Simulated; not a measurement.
# Screened interactions in WCl2 (1T sheet)

How strongly is the local Coulomb interaction screened in WCl2 (1T sheet)?

Calculated with an electronic-structure code; non-magnetic PBEsol, then constrained RPA, plane waves, PAW.

Most raw output is cut from this account.

## Step 1: The starting structure

The cell holds 3 atoms: 1 W and 2 Cl. Cell: a = 3.069 Å, b = 3.069 Å, c = 30.112 Å, α = 90.0°, β = 90.0°, γ = 120.0°. Vacuum lies along c.

Structure file:

```cif
data_structure
_symmetry_space_group_name_H-M 'P 1'
_symmetry_Int_Tables_number 1
_cell_length_a 3.0690
_cell_length_b 3.0690
_cell_length_c 30.1118
_cell_angle_alpha 90.000
_cell_angle_beta 90.000
_cell_angle_gamma 120.000
_cell_volume 245.62
loop_
_atom_site_label
_atom_site_type_symbol
_atom_site_fract_x
_atom_site_fract_y
_atom_site_fract_z
_atom_site_occupancy
W1 W 0.00000 0.00000 0.31808 1
Cl2 Cl 0.33333 0.66667 0.37545 1
Cl3 Cl 0.66667 0.33333 0.26071 1
```

The structure was relaxed with PBEsol. The structure was generated from a model, not taken from a measurement. The runs that relaxed it are not among those shown. The program's search for lower electronic states was switched off, so nothing shows that the state found is the lowest. Spin-orbit coupling is left out unless a step names it. The default PAW set here is soft_2. Its files were made with PBE. The Coulomb interaction is cut off across the vacuum.

## Step 2: PBEsol bands and orbital weights

This step: DFT, PBEsol, plane waves, PAW.

File input.yaml:

```yaml
crystal:
  lattice:
    - [0.0, 2.17013465, 2.17013465]
    - [2.17013465, -2.17013465, 0.0]
    - [17.38503569, 17.38503569, -17.38503569]
  atoms:
    - { symbol: W, position: [0.0, 0.0, 0.3180797022] }
    - { symbol: Cl, position: [0.3333333333, 0.6666666667, 0.375446635] }
    - { symbol: Cl, position: [0.6666666667, 0.3333333333, 0.2607127693] }
  periodic: [true, true, false]
kpoints:
  mp_grid: { grid: [12, 12, 1] }
  band_path:
    path:
      - [0.0, 0.0, 0.0]
      - [0.5, 0.0, 0.0]
      - [0.33333333, 0.33333333, 0.0]
      - [0.0, 0.0, 0.0]
    npoints: 10
hamiltonian:
  xc: pbesol
scf:
  occupations: { method: gaussian, width: 0.08 }
  n_extra_bands: 19
  max_iter: 150
  lower_state_search: "off"
output:
  eigenvalues: true
  forces: true
  stress: true
  fatbands: true
  write_density: true
  write_potential: true
  elf: true
  volumetric_format: npy
```

Started as:

```sh
$ dft run input.yaml --threads 8 --pin off --max-ram 14745MiB --backend cpu --events-out ev --progress --plain --runs-dir out
```

Elapsed: 3.5 s, on 8 threads of Arm Neoverse V2, shared host; peak memory 0.77 GiB.

The electronic bands at the labelled points (eV, zero at the Fermi level):

```csv
point,band 11,band 12,band 13,band 14,band 15,band 16,band 17,band 18
Γ,-3.89,-3.89,-3.25,-1.17,-1.17,0.85,0.85,2.09
halfway,-5.65,-4.68,-3.09,-1.16,0.15,0.95,1.24,3.30
M,-6.21,-4.99,-3.93,0.85,1.40,2.21,2.47,2.85
halfway,-6.56,-6.23,-2.73,0.39,0.96,1.42,2.46,4.29
K,-6.89,-6.89,-1.04,-1.04,0.75,1.81,1.81,3.91
halfway,-5.79,-5.44,-2.22,-1.93,0.66,1.06,1.50,3.56
Γ,-3.89,-3.89,-3.25,-1.17,-1.17,0.85,0.85,2.09
```

Of the projections kept (W 5d, Cl 3p), the largest for each band there; the rest of the weight can lie on other orbitals:

| point | band 11 | band 12 | band 13 | band 14 | band 15 | band 16 | band 17 | band 18 |
| --- | --- | --- | --- | --- | --- | --- | --- | --- |
| Γ | Cl 3p 0.99 | Cl 3p 0.99 | W 5d 0.69 | W 5d 0.92 | W 5d 0.92 | W 5d 0.67 | W 5d 0.67 | W 5d 0.11 |
| M | Cl 3p 0.71 | Cl 3p 0.99 | W 5d 0.86 | W 5d 0.59 | W 5d 0.69 | W 5d 0.99 | W 5d 0.61 | Cl 3p 0.02 |
| K | Cl 3p 0.77 | Cl 3p 0.77 | W 5d 0.77 | W 5d 0.77 | W 5d 0.84 | W 5d 0.63 | W 5d 0.63 | Cl 3p 0.10 |
| Γ | Cl 3p 0.99 | Cl 3p 0.99 | W 5d 0.69 | W 5d 0.92 | W 5d 0.92 | W 5d 0.67 | W 5d 0.67 | W 5d 0.11 |

ELF in the ca plane at fractional y = 0.333, with atoms of Cl within 0.2 Å of it. It is the smooth field of the valence electrons, not physical close to the nuclei.

Ten even steps from '0' (0.00) to '9' (0.89), each cell a mean:
```
00000000000000025899996223223443200000000000
00000000000000137998788433311000000000000000
00000000000000147996378433310000000000000000
00000000000000137999888433311111000000000000
00000000000000014799985223224554210000000000
00000000000000001234542243137887531000000000
00000000000000000001111354138998731000000000
00000000000000001356652243237887520000000000
```
Columns run along c (16.0 Å, from fractional 0.02 to 0.56 of the cell), rows up along a (3.1 Å). Atoms in or near the plane, at fractional coordinates: Cl at (0.26, 0.67).

Valence density in the ca plane at fractional y = 0.333, with atoms of Cl within 0.2 Å of it. It is the smooth field of the valence electrons, not physical close to the nuclei.

Ten even steps from '0' (0.0 e/Å³) to '9' (1.6 e/Å³), each cell a mean:
```
00000000000000000136753222111110000000000000
00000000000000000279895211100000000000000000
00000000000000000396296211100000000000000000
00000000000000000269995211100000000000000000
00000000000000000125652222111211000000000000
00000000000000000001111254223431000000000000
00000000000000000000011376324542000000000000
00000000000000000011221244223331000000000000
```
Columns run along c (16.0 Å, from fractional 0.02 to 0.56 of the cell), rows up along a (3.1 Å). Atoms in or near the plane, at fractional coordinates: Cl at (0.26, 0.67).

## Step 3: Constrained RPA: W t2g, bands v2 to c1, 6×6×1 mesh, medium accuracy

Constrained RPA screens the interaction with every transition except those inside the target bands, which a later many-body model would treat itself.

This step: constrained RPA on PBEsol, plane waves, PAW.

input.yaml, the sections that differ from step 2:

```yaml
kpoints:
  mp_grid: { grid: [12, 12, 1] }
output:
  crpa:
    kmesh: [6, 6, 1]
    target_bands: [v2, c1]
    projections: [{ species: W, l: d, shell: 5, orbitals: [dxz, dyz, dxy] }]
  local_orbitals:
    kmesh: [12, 12, 1]
    orbitals: [{ species: W, l: d, shell: 5, orbitals: [dxz, dyz, dxy] }]
    window: { bands: [v2, c1] }
    seedname: lo
# crystal, hamiltonian, scf: as in step 2
```

Elapsed: 26 s, on 8 threads; peak memory 2.2 GiB.

Numbers from this step:

```yaml
u: 2.381 eV
u_prime_inter_orbital: 1.961 eV
j: 0.1788 eV
bare_v: 8.584 eV
bare_j: 0.2762 eV
stated_bound_on_u: 0.005101 eV
u_over_bare_v: 0.2774
electrons_in_the_window: 4.000
head_of_the_constrained_inverse_dielectric_matrix: 0.6154
least_eigenvalue_of_the_projection_s_overlap: 0.2669
target_functions: 3
bands_in_the_sums: 30
r_m_s_miss_of_the_model_bands: 0.01035 eV
width_of_the_target_bands: 5.331 eV
weight_of_the_projected_orbitals_in_the_window: 0.7688
```

On the W t2g shell, screening brings the on-site interaction from 8.6 eV down to U = 2.38 eV.

Kanamori averages over each shell's functions. Crpa shells, by row:

```
site  element  shell  orbitals  U (eV)  U' (eV)  J (eV)  bare V (eV)  bare V' (eV)  bare J (eV)  bound on U (eV)
   1        W     5D         3   2.381    1.961  0.1788        8.584         7.925       0.2762         0.005101
```

Density-density elements U_iijj, eV. U matrix, by row:

| orbital | W1 dxz | W1 dyz | W1 dxy |
| --- | --- | --- | --- |
| W1 dxz | 2.381 | 1.961 | 1.961 |
| W1 dyz | 1.961 | 2.381 | 1.961 |
| W1 dxy | 1.961 | 1.961 | 2.381 |

Exchange elements U_ijji, eV. J matrix, by row:

```
orbital  W1 dxz  W1 dyz  W1 dxy
 W1 dxz       -   0.179   0.179
 W1 dyz   0.179       -   0.179
 W1 dxy   0.179   0.179       -
```

Projected local orbitals of the target window. The electronic bands at the labelled points (eV, zero at the Fermi level; # counts the bands kept):

```csv
point,#1,#2,#3
Γ,-3.25,-1.17,-1.17
halfway,-3.09,-1.16,0.15
M,-3.93,0.85,1.40
halfway,-2.73,0.39,0.96
K,-1.04,-1.04,0.75
halfway,-2.22,-1.93,0.66
Γ,-3.25,-1.17,-1.17
```

The same for Kohn-Sham, solved directly:

| point | #1 | #2 | #3 |
| --- | --- | --- | --- |
| Γ | -3.25 | -1.17 | -1.17 |
| M | -3.93 | 0.85 | 1.40 |
| K | -1.04 | -1.04 | 0.75 |
| Γ | -3.25 | -1.17 | -1.17 |

Onsite levels, by row:

| orbital | level less Fermi level (eV) |
| --- | --- |
| W1 dxz | -0.9719 |
| W1 dyz | -0.9719 |
| W1 dxy | -0.9719 |

Largest distinct elements between sites. Hoppings, by row:

| from | to | cell | distance (Å) | t (eV) |
| --- | --- | --- | --- | --- |
| W1 dxz | W1 dxz | -1 -1 0 | 3.069 | -0.9696 |
| W1 dyz | W1 dyz | -1 -1 0 | 3.069 | 0.2388 |
| W1 dxz | W1 dyz | 0 -1 0 | 3.069 | -0.2197 |
| W1 dxz | W1 dxy | 1 1 0 | 3.069 | 0.0886 |
| W1 dxy | W1 dyz | 1 2 0 | 5.316 | -0.0431 |
| W1 dxy | W1 dyz | 2 2 0 | 6.138 | 0.0351 |
| W1 dyz | W1 dxz | -2 -1 0 | 5.316 | 0.0339 |
| W1 dxy | W1 dxy | -2 0 0 | 6.138 | 0.0315 |
| W1 dxz | W1 dxz | 4 4 0 | 12.28 | -0.029 |
| W1 dyz | W1 dyz | 3 2 0 | 8.12 | -0.0252 |
| W1 dxz | W1 dxz | -3 -4 0 | 11.07 | 0.0174 |
| W1 dxz | W1 dxy | -2 -2 0 | 6.138 | -0.013 |

## Step 4: Constrained RPA: W d, bands v2 to c3, 6×6×1 mesh, medium accuracy

input.yaml, the sections that differ from step 3:

```yaml
output:
  crpa:
    kmesh: [6, 6, 1]
    target_bands: [v2, c3]
    projections: [{ species: W, l: d, shell: 5 }]
  local_orbitals:
    kmesh: [12, 12, 1]
    orbitals: [{ species: W, l: d, shell: 5 }]
    window: { bands: [v2, c3] }
    seedname: lo
# crystal, kpoints, hamiltonian, scf: as in step 3
```

Run time: 42 s. Hardware: 8 threads; peak memory 2.4 GiB.

Numbers from this step:

```
U                                                 : 3.454 eV
U prime (inter-orbital)                           : 2.934 eV
J                                                 : 0.2349 eV
bare V                                            : 9.879 eV
bare J                                            : 0.3283 eV
stated bound on U                                 : 0.008285 eV
U over bare V                                     : 0.3496
electrons in the window                           : 4.000
head of the constrained inverse dielectric matrix : 0.6808
least eigenvalue of the projection's overlap      : 0.5540
target functions                                  : 5
bands in the sums                                 : 34
r.m.s. miss of the model bands                    : 0.007449 eV
width of the target bands                         : 6.451 eV
weight of the projected orbitals in the window    : 0.7367
```

On the W d shell, screening brings the on-site interaction from 9.9 eV down to U = 3.45 eV.

Kanamori averages over each shell's functions. Crpa shells, by row:

| site | element | shell | orbitals | U (eV) | U' (eV) | J (eV) | bare V (eV) | bare V' (eV) | bare J (eV) | bound on U (eV) |
| --- | --- | --- | --- | --- | --- | --- | --- | --- | --- | --- |
| 1 | W | 5D | 5 | 3.454 | 2.934 | 0.2349 | 9.879 | 9.136 | 0.3283 | 0.008285 |

Density-density elements U_iijj, eV. U matrix, by row:

```csv
orbital,W1 dz2,W1 dxz,W1 dyz,W1 dx2-y2,W1 dxy
W1 dz2,3.397,3.019,3.019,2.809,2.829
W1 dxz,3.019,3.492,2.932,2.892,2.932
W1 dyz,3.019,2.932,3.492,2.892,2.932
W1 dx2-y2,2.809,2.892,2.892,3.397,3.083
W1 dxy,2.829,2.932,2.932,3.083,3.492
```

Exchange elements U_ijji, eV. J matrix, by row:

| orbital | W1 dz2 | W1 dxz | W1 dyz | W1 dx2-y2 | W1 dxy |
| --- | --- | --- | --- | --- | --- |
| W1 dz2 | - | 0.191 | 0.191 | 0.294 | 0.263 |
| W1 dxz | 0.191 | - | 0.255 | 0.239 | 0.255 |
| W1 dyz | 0.191 | 0.255 | - | 0.239 | 0.255 |
| W1 dx2-y2 | 0.294 | 0.239 | 0.239 | - | 0.167 |
| W1 dxy | 0.263 | 0.255 | 0.255 | 0.167 | - |

Projected local orbitals of the target window. Electronic bands along the path, in eV, zero at the Fermi level; # counts the bands kept:

```csv
point,#1,#2,#3,#4,#5
Γ,-3.25,-1.17,-1.17,0.85,0.85
halfway,-3.09,-1.16,0.15,0.95,1.24
M,-3.93,0.85,1.40,2.21,2.47
halfway,-2.73,0.39,0.96,1.42,2.46
K,-1.04,-1.04,0.75,1.81,1.81
halfway,-2.22,-1.93,0.66,1.06,1.50
Γ,-3.25,-1.17,-1.17,0.85,0.85
```

The same for Kohn-Sham, solved directly:

| point | #1 | #2 | #3 | #4 | #5 |
| --- | --- | --- | --- | --- | --- |
| Γ | -3.25 | -1.17 | -1.17 | 0.85 | 0.85 |
| M | -3.93 | 0.85 | 1.40 | 2.21 | 2.47 |
| K | -1.04 | -1.04 | 0.75 | 1.81 | 1.81 |
| Γ | -3.25 | -1.17 | -1.17 | 0.85 | 0.85 |

Onsite levels, by row:

```csv
orbital,level less Fermi level (eV)
W1 dz2,1.399
W1 dxz,-0.8409
W1 dyz,-0.8409
W1 dx2-y2,1.399
W1 dxy,-0.8409
```

Largest distinct elements between sites. Hoppings, by row:

| from | to | cell | distance (Å) | t (eV) |
| --- | --- | --- | --- | --- |
| W1 dxz | W1 dxz | 1 1 0 | 3.069 | -1.026 |
| W1 dyz | W1 dyz | 1 1 0 | 3.069 | 0.2386 |
| W1 dx2-y2 | W1 dx2-y2 | 0 -1 0 | 3.069 | -0.2341 |
| W1 dxz | W1 dyz | 0 -1 0 | 3.069 | -0.2263 |
| W1 dz2 | W1 dxy | 0 1 0 | 3.069 | -0.2073 |
| W1 dz2 | W1 dz2 | -1 -1 0 | 3.069 | -0.1932 |
| W1 dyz | W1 dx2-y2 | -1 0 0 | 3.069 | 0.1795 |
| W1 dx2-y2 | W1 dx2-y2 | 0 2 0 | 6.138 | 0.1248 |
| W1 dx2-y2 | W1 dx2-y2 | -1 0 0 | 3.069 | -0.1114 |
| W1 dxy | W1 dz2 | 0 2 0 | 6.138 | 0.1048 |
| W1 dxz | W1 dz2 | -1 -1 0 | 3.069 | -0.1036 |
| W1 dyz | W1 dxy | 1 0 0 | 3.069 | 0.1003 |

## Step 5: Constrained RPA: W t2g + anion p, bands v8 to c1, 6×6×1 mesh, medium accuracy

input.yaml, the sections that differ from step 4:

```yaml
output:
  crpa:
    kmesh: [6, 6, 1]
    target_bands: [v8, c1]
    projections:
      - { species: W, l: d, shell: 5, orbitals: [dxz, dyz, dxy] }
      - { species: Cl, l: p, shell: 3 }
  local_orbitals:
    kmesh: [12, 12, 1]
    orbitals:
      - { species: W, l: d, shell: 5, orbitals: [dxz, dyz, dxy] }
      - { species: Cl, l: p, shell: 3 }
    window: { bands: [v8, c1] }
    seedname: lo
# crystal, kpoints, hamiltonian, scf: as in step 4
```

Wall time 92 s (8 threads); peak memory 2.5 GiB.

Numbers from this step:

| Item | Value |
| --- | --- |
| U | 2.747 eV |
| U prime (inter-orbital) | 2.214 eV |
| J | 0.2311 eV |
| bare V | 9.987 eV |
| bare J | 0.3587 eV |
| stated bound on U | 0.006243 eV |
| U over bare V | 0.2750 |
| electrons in the window | 16.00 |
| head of the constrained inverse dielectric matrix | 0.6316 |
| least eigenvalue of the projection's overlap | 0.3174 |
| target functions | 9 |
| bands in the sums | 30 |
| r.m.s. miss of the model bands | 0.01942 eV |
| width of the target bands | 11.13 eV |
| weight of the projected orbitals in the window | 0.9459 |

On the W t2g shell, screening brings the on-site interaction from 10.0 eV down to U = 2.75 eV.

Kanamori averages over each shell's functions. Crpa shells, by row:

```
site  element  shell  orbitals  U (eV)  U' (eV)  J (eV)  bare V (eV)  bare V' (eV)  bare J (eV)  bound on U (eV)
   1        W     5D         3   2.747    2.214  0.2311        9.987         9.167       0.3587         0.006243
   2       Cl     3P         3   4.792    3.794  0.4472         13.3         11.77        0.688          0.01368
   3       Cl     3P         3   4.792    3.794  0.4472         13.3         11.77        0.688          0.01368
```

Projected local orbitals of the target window. Electronic bands along the path, in eV, zero at the Fermi level; # counts the bands kept:

```
  point     #5     #6     #7     #8     #9
      Γ  -3.89  -3.89  -3.25  -1.17  -1.17
halfway  -5.65  -4.68  -3.09  -1.16   0.15
      M  -6.21  -4.99  -3.93   0.85   1.40
halfway  -6.56  -6.23  -2.73   0.39   0.96
      K  -6.89  -6.89  -1.04  -1.04   0.75
halfway  -5.79  -5.44  -2.22  -1.93   0.66
      Γ  -3.89  -3.89  -3.25  -1.17  -1.17
```

The same for Kohn-Sham, solved directly:

```
point     #5     #6     #7     #8     #9
    Γ  -3.89  -3.89  -3.25  -1.17  -1.17
    M  -6.21  -4.99  -3.93   0.85   1.40
    K  -6.89  -6.89  -1.04  -1.04   0.75
    Γ  -3.89  -3.89  -3.25  -1.17  -1.17
```

## Step 6: Constrained RPA: W d + anion p, bands v8 to c3, 6×6×1 mesh, medium accuracy

input.yaml, the sections that differ from step 5:

```yaml
output:
  crpa:
    kmesh: [6, 6, 1]
    target_bands: [v8, c3]
    projections: [{ species: W, l: d, shell: 5 }, { species: Cl, l: p, shell: 3 }]
  local_orbitals:
    kmesh: [12, 12, 1]
    orbitals: [{ species: W, l: d, shell: 5 }, { species: Cl, l: p, shell: 3 }]
    window: { bands: [v8, c3] }
    seedname: lo
# crystal, kpoints, hamiltonian, scf: as in step 5
```

It took 2.1 min on 8 threads; peak memory 2.8 GiB; 16 min of CPU time.

Numbers from this step:

```yaml
u: 5.018 eV
u_prime_inter_orbital: 4.314 eV
j: 0.3293 eV
bare_v: 12.00 eV
bare_j: 0.4479 eV
stated_bound_on_u: 0.01587 eV
u_over_bare_v: 0.4183
electrons_in_the_window: 16.00
head_of_the_constrained_inverse_dielectric_matrix: 0.7623
least_eigenvalue_of_the_projection_s_overlap: 0.6435
target_functions: 11
bands_in_the_sums: 34
r_m_s_miss_of_the_model_bands: 0.005540 eV
width_of_the_target_bands: 12.25 eV
weight_of_the_projected_orbitals_in_the_window: 0.9390
```

On the W d shell, screening brings the on-site interaction from 12.0 eV down to U = 5.02 eV.

Kanamori averages over each shell's functions. Crpa shells, by row:

```csv
site,element,shell,orbitals,U (eV),U' (eV),J (eV),bare V (eV),bare V' (eV),bare J (eV),bound on U (eV)
1,W,5D,5,5.018,4.314,0.3293,12,11.05,0.4479,0.01587
2,Cl,3P,3,6.701,5.639,0.5166,14,12.43,0.7584,0.01945
3,Cl,3P,3,6.701,5.639,0.5166,14,12.43,0.7584,0.01945
```

Projected local orbitals of the target window. Electronic bands along the path, in eV, zero at the Fermi level; # counts the bands kept:

```
  point     #5     #6     #7     #8     #9   #10   #11
      Γ  -3.89  -3.89  -3.25  -1.17  -1.17  0.85  0.85
halfway  -5.65  -4.68  -3.09  -1.16   0.15  0.95  1.24
      M  -6.21  -4.99  -3.93   0.85   1.40  2.21  2.47
halfway  -6.56  -6.23  -2.73   0.39   0.96  1.42  2.46
      K  -6.89  -6.89  -1.04  -1.04   0.75  1.81  1.81
halfway  -5.79  -5.44  -2.22  -1.93   0.66  1.06  1.50
      Γ  -3.89  -3.89  -3.25  -1.17  -1.17  0.85  0.85
```

The same for Kohn-Sham, solved directly:

```csv
point,#5,#6,#7,#8,#9,#10,#11
Γ,-3.89,-3.89,-3.25,-1.17,-1.17,0.85,0.85
M,-6.21,-4.99,-3.93,0.85,1.40,2.21,2.47
K,-6.89,-6.89,-1.04,-1.04,0.75,1.81,1.81
Γ,-3.89,-3.89,-3.25,-1.17,-1.17,0.85,0.85
```

## Step 7: The windows together

Times are wall times on 8 threads of Arm Neoverse V2, shared host, good to a factor of about two.

```csv
target,bands,functions,width (eV),bare V (eV),U (eV),U′ (eV),J (eV),U/V,time
W t2g,v2–c1,3,5.33,8.58,2.38,1.96,0.18,0.28,26 s
W d,v2–c3,5,6.45,9.88,3.45,2.93,0.23,0.35,42 s
W t2g + anion p,v8–c1,9,11.13,9.99,2.75,2.21,0.23,0.28,92 s
W d + anion p,v8–c3,11,12.25,12.00,5.02,4.31,0.33,0.42,2.1 min
```

## Step 8: Outcome

| Item | Value |
| --- | --- |
| W t2g | U 2.38 eV, U′ 1.96 eV, J 0.18 eV, bare V 8.6 eV |
| W d | U 3.45 eV, U′ 2.93 eV, J 0.23 eV, bare V 9.9 eV |
| W t2g + anion p | U 2.75 eV, U′ 2.21 eV, J 0.23 eV, bare V 10.0 eV |
| W d + anion p | U 5.02 eV, U′ 4.31 eV, J 0.33 eV, bare V 12.0 eV |
| method | constrained RPA on non-magnetic PBEsol, 6×6×1 mesh, static; search for lower states off |

For W t2g, screening cuts the on-site interaction from 8.58 eV to 2.38 eV. U − 2J differs from U′ by +0.06 eV, so the Kanamori relation holds well. U is 0.45 times the width of the target bands. With the window W d U becomes 3.45 eV and the bare V 9.88 eV, so U/V goes from 0.28 to 0.35. With the window W t2g + anion p U becomes 2.75 eV and the bare V 9.99 eV, so U/V goes from 0.28 to 0.28; the change follows the shape of the functions more than the screening. The parent state is non-magnetic and the interaction static (zero frequency); U depends on the window and the orbitals, so it belongs to this model alone. The bands cross the Fermi level under this constraint, which need not be the crystal's state: magnetic order, correlation or a lattice distortion may open a gap. Spin-orbit coupling, which is strong for atoms this heavy, is left out. A window that holds the anion p bands defines a model with explicit ligands; its U belongs to that model and is not the U of DFT+U.

[Paths, hosts, dates, memory and timing lines, banners, echoed tables and standing remarks are left out of the program output.]

[Logs are printed without paths, hosts, clocks, repeated set-up lines and the standing remarks that a program may print on its own settings, such as how far it seeks lower states.]

[Runs of the session that timed out or met a known fault of the program may be left out.]

[Hosts, paths, dates, database ids (printed as entryN), source tags and the programs' standing remarks are cut or masked in the printed files.]
